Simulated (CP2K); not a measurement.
The O K edge of benzaldehyde was computed by TDDFT (CP2K XAS_TDP, aug-cc-pVDZ, TDA) at these levels: PBE0, PBEh(45%) and PBEh(45%) + GW2X. The first three lines of O1 (bonded to C) with a strength over 0.0015, energy in eV and strength:

```
run           first          second           third
  1  526.11 (0.042)  531.82 (0.003)  533.62 (0.003)
  2  518.35 (0.033)  522.20 (0.005)  525.77 (0.002)
  3  530.79 (0.042)  536.50 (0.003)  538.30 (0.003)
```

Question: Which run is which?

Run 1: PBEh(45%) (45 % exact exchange). Run 2: PBE0 (25 % exact exchange). Run 3: PBEh(45%) + GW2X (45 % exact exchange). Self-interaction lifts the core level, so the uncorrected lines rise with the share of exact exchange. The GW2X run keeps the spacings of its parent: 5.71 eV between the first two lines in run 3, 5.71 eV in run 1. Its shift is +4.68 eV, since the Kohn–Sham level at this share of exchange lies that far above the quasiparticle level.

Run times and hardware (CP2K, core-level spectrum, C7H6O, 14 atoms, basis aug-cc-pVDZ), all on 4 threads of Arm Neoverse V2, shared host:

| level | runs | wall time |
| --- | --- | --- |
| PBEh(45%), all-electron | 2 | 21 to 71 s each |
| PBE0, all-electron | 1 | 69 s |

[Banner, clock and machine lines of the logs are left out without a mark of their own.]

[Logs are printed without paths, hosts, clocks, repeated set-up lines and the standing remarks that a program may print on its own settings, such as how far it seeks lower states.]

[Hosts, paths, dates, database ids (printed as entryN), source tags and the programs' standing remarks are cut or masked in the printed files.]
